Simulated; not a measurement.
Computed results, one entry a study.

Simulated STM of NbGe2N4, 2 layers, AA'. The cell holds 14 atoms: 8 N, 4 Ge and 2 Nb. Cell: a = 3.029 Å, b = 3.029 Å, c = 34.242 Å, α = 90.0°, β = 90.0°, γ = 120.0°. Vacuum lies along c. The calculation used plane-wave DFT, LDA, built-in PAW; Tersoff-Hamann images (and 1 further level or step), with cutoff 420 eV, 24×24×1 k-mesh, Fermi-Dirac occupations, smearing width 0.05 eV, surface NbGe2N4, 2 layers, AA', biases (-1.2, -2, -2.8, 1.2, 2, 2.8) V, heights (3.5) Å in one of its runs. The work function is 6.02 eV. The filled states, sample bias -1.2 V, setpoint the mean density at 3.5 Å are corrugation 0.096 Å, highest over N and the filled states, sample bias -2 V, setpoint the mean density at 3.5 Å are corrugation 0.20 Å, highest over N. The filled states, sample bias -2.8 V, setpoint the mean density at 3.5 Å are corrugation 0.17 Å, highest over N and the empty states, sample bias +1.2 V, setpoint the mean density at 3.5 Å are corrugation 0.032 Å, highest over N. The empty states, sample bias +2 V, setpoint the mean density at 3.5 Å are corrugation 0.032 Å, highest over N and the empty states, sample bias +2.8 V, setpoint the mean density at 3.5 Å are corrugation 0.020 Å, highest over Ge. It took 4 runs, 8.1 min in all on 4 threads of Arm Neoverse V2, shared host (the runs of this entry). The bright spots lie over N in the filled states and over N or, by bias and height, over Ge in the empty states, with corrugations from 0.020 to 0.20 Å. Between 3 and 5 Å the density falls as exp(−2κz) with κ from 0.97 to 1.57 Å⁻¹, so the current drops by a factor of 7.0 to 23 per ångström. In doubt: warnings of the run leave room for a lower electronic state (in some of the runs), so energies may not be the lowest and differences between runs may mislead. The program's warnings: published levels not confirmed and xc potential rough in thin density. The first relaxation ran with spin and lost its moment, and the later runs have none; other magnetic states were not tried. Spin-orbit coupling is left out. The program flags that a lower electronic or magnetic state may exist in some of these runs, so differences between them are in doubt. The outer anions sit over the metal atoms, one of several polytypes of such layers and not the lowest for every compound.

[Hosts, paths, dates, database ids (printed as entryN), source tags and the programs' standing remarks are cut or masked in the printed files.]
